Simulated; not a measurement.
# GeI2 (model cell, started as fluorite), mode at q = (0, -0.5, -0.5) of 72.4i cm⁻¹, pattern of space group no. 63: energy from the parent against largest atomic shift, fitted and tested on a withheld row

System: GeI2 (model cell, started as fluorite), mode at q = (0, -0.5, -0.5) of 72.4i cm⁻¹, pattern of space group no. 63, 2 Ge and 4 I in the cell. Cell as run: a = 5.227, b = 5.227, c = 7.392 Å, angles 90.0, 90.0, 90.0°, 6 atoms. From the study “GeI2 (model cell, started as fluorite): following an unstable mode”.

Method: DFT PBEsol, scalar-relativistic, plane waves, PAW; PAW set soft_1. Settings shared by all rows: cutoff 420 eV. Each path keeps the symmetry of its pattern, so a lower phase may lie along a pattern not tried. Spin-orbit coupling is left out, which can matter for the heavy elements here. The starting cell was built on a prototype and not taken from a measurement, so the phase need not exist.

Results; the value marked ? is withheld:

```tsv
largest atomic shift (Å)	energy from the parent (meV/atom)
0	0.00
0.04	-0.38
0.08	-1.51
0.14	-4.48
0.22	?
0.32	-18.89
0.45	-27.72
0.6	-26.13
```

Q: What energy from the parent should the row at largest atomic shift = 0.22 Å hold? Fit a suitable law to the other rows.

**Law.** Measured from the parent, where it is zero, the energy is expanded in even powers of the amplitude, as for a mode whose two signs are alike. In symbols, E = c2 u² + c4 u⁴ + c6 u⁶, with energy from the parent in meV/atom.

**Fit.** Least squares on 6 rows gives c2 = -238.754, c4 = 556.473 and c6 = -263.581.

```tsv
largest atomic shift (Å)	computed	fit	computed − fit
0.04	-0.38	-0.381	0.001
0.08	-1.51	-1.505	-0.005
0.14	-4.48	-4.468	-0.012
0.32	-18.89	-18.896	0.006
0.45	-27.72	-27.718	-0.002
0.6	-26.13	-26.130	0.000
```

The quadratic term is negative, so the parent is unstable along this mode; the fit's minimum lies at u = 0.514 Å, 29.1 meV/atom down.

**Prediction.** At largest atomic shift = 0.22 Å the law predicts -10.282 meV/atom. The computed value is -10.30 meV/atom, 0.018 below the prediction (0.2 % of it). The row lies between fitted rows, so this is an interpolation. The miss is 3 times the rms residual of the fit, 0.006.

Wall times in the study that this comes from, which may hold more runs than are used here (PBEsol, GeI2, cutoff 420 eV), all on 4 threads of Arm Neoverse V2, shared host:

| run | atoms | k-mesh | q-mesh | runs | wall time |
| --- | --- | --- | --- | --- | --- |
| SCF | 3 | 4×4×4 | – | 1 | 0.68 s |
| cell relaxation | 3 | 8×8×8 | – | 2 | 3 to 4.3 s each |
| DFPT phonons and Raman tensors | 3 | 8×8×8 | – | 1 | 5.2 min |
| cell relaxation | 3 | 12×12×12 | – | 1 | 6.9 s |
| DFPT phonons and Raman tensors | 3 | 12×12×12 | – | 1 | 14 min |
| DFPT phonons | 3 | 12×12×12 | 2×2×2 | 1 | 2.5 min |
| SCF | 6 | 6×6×4 | – | 16 | 5.5 to 11 s each |
| cell relaxation | 6 | 6×6×4 | – | 1 | 3.3 min |
| cell relaxation | 6 | 8×4×4 | – | 1 | 44 s |

[Logs are printed without paths, hosts, clocks, repeated set-up lines and the standing remarks that a program may print on its own settings, such as how far it seeks lower states.]

[Hosts, paths, dates, database ids (printed as entryN), source tags and the programs' standing remarks are cut or masked in the printed files.]
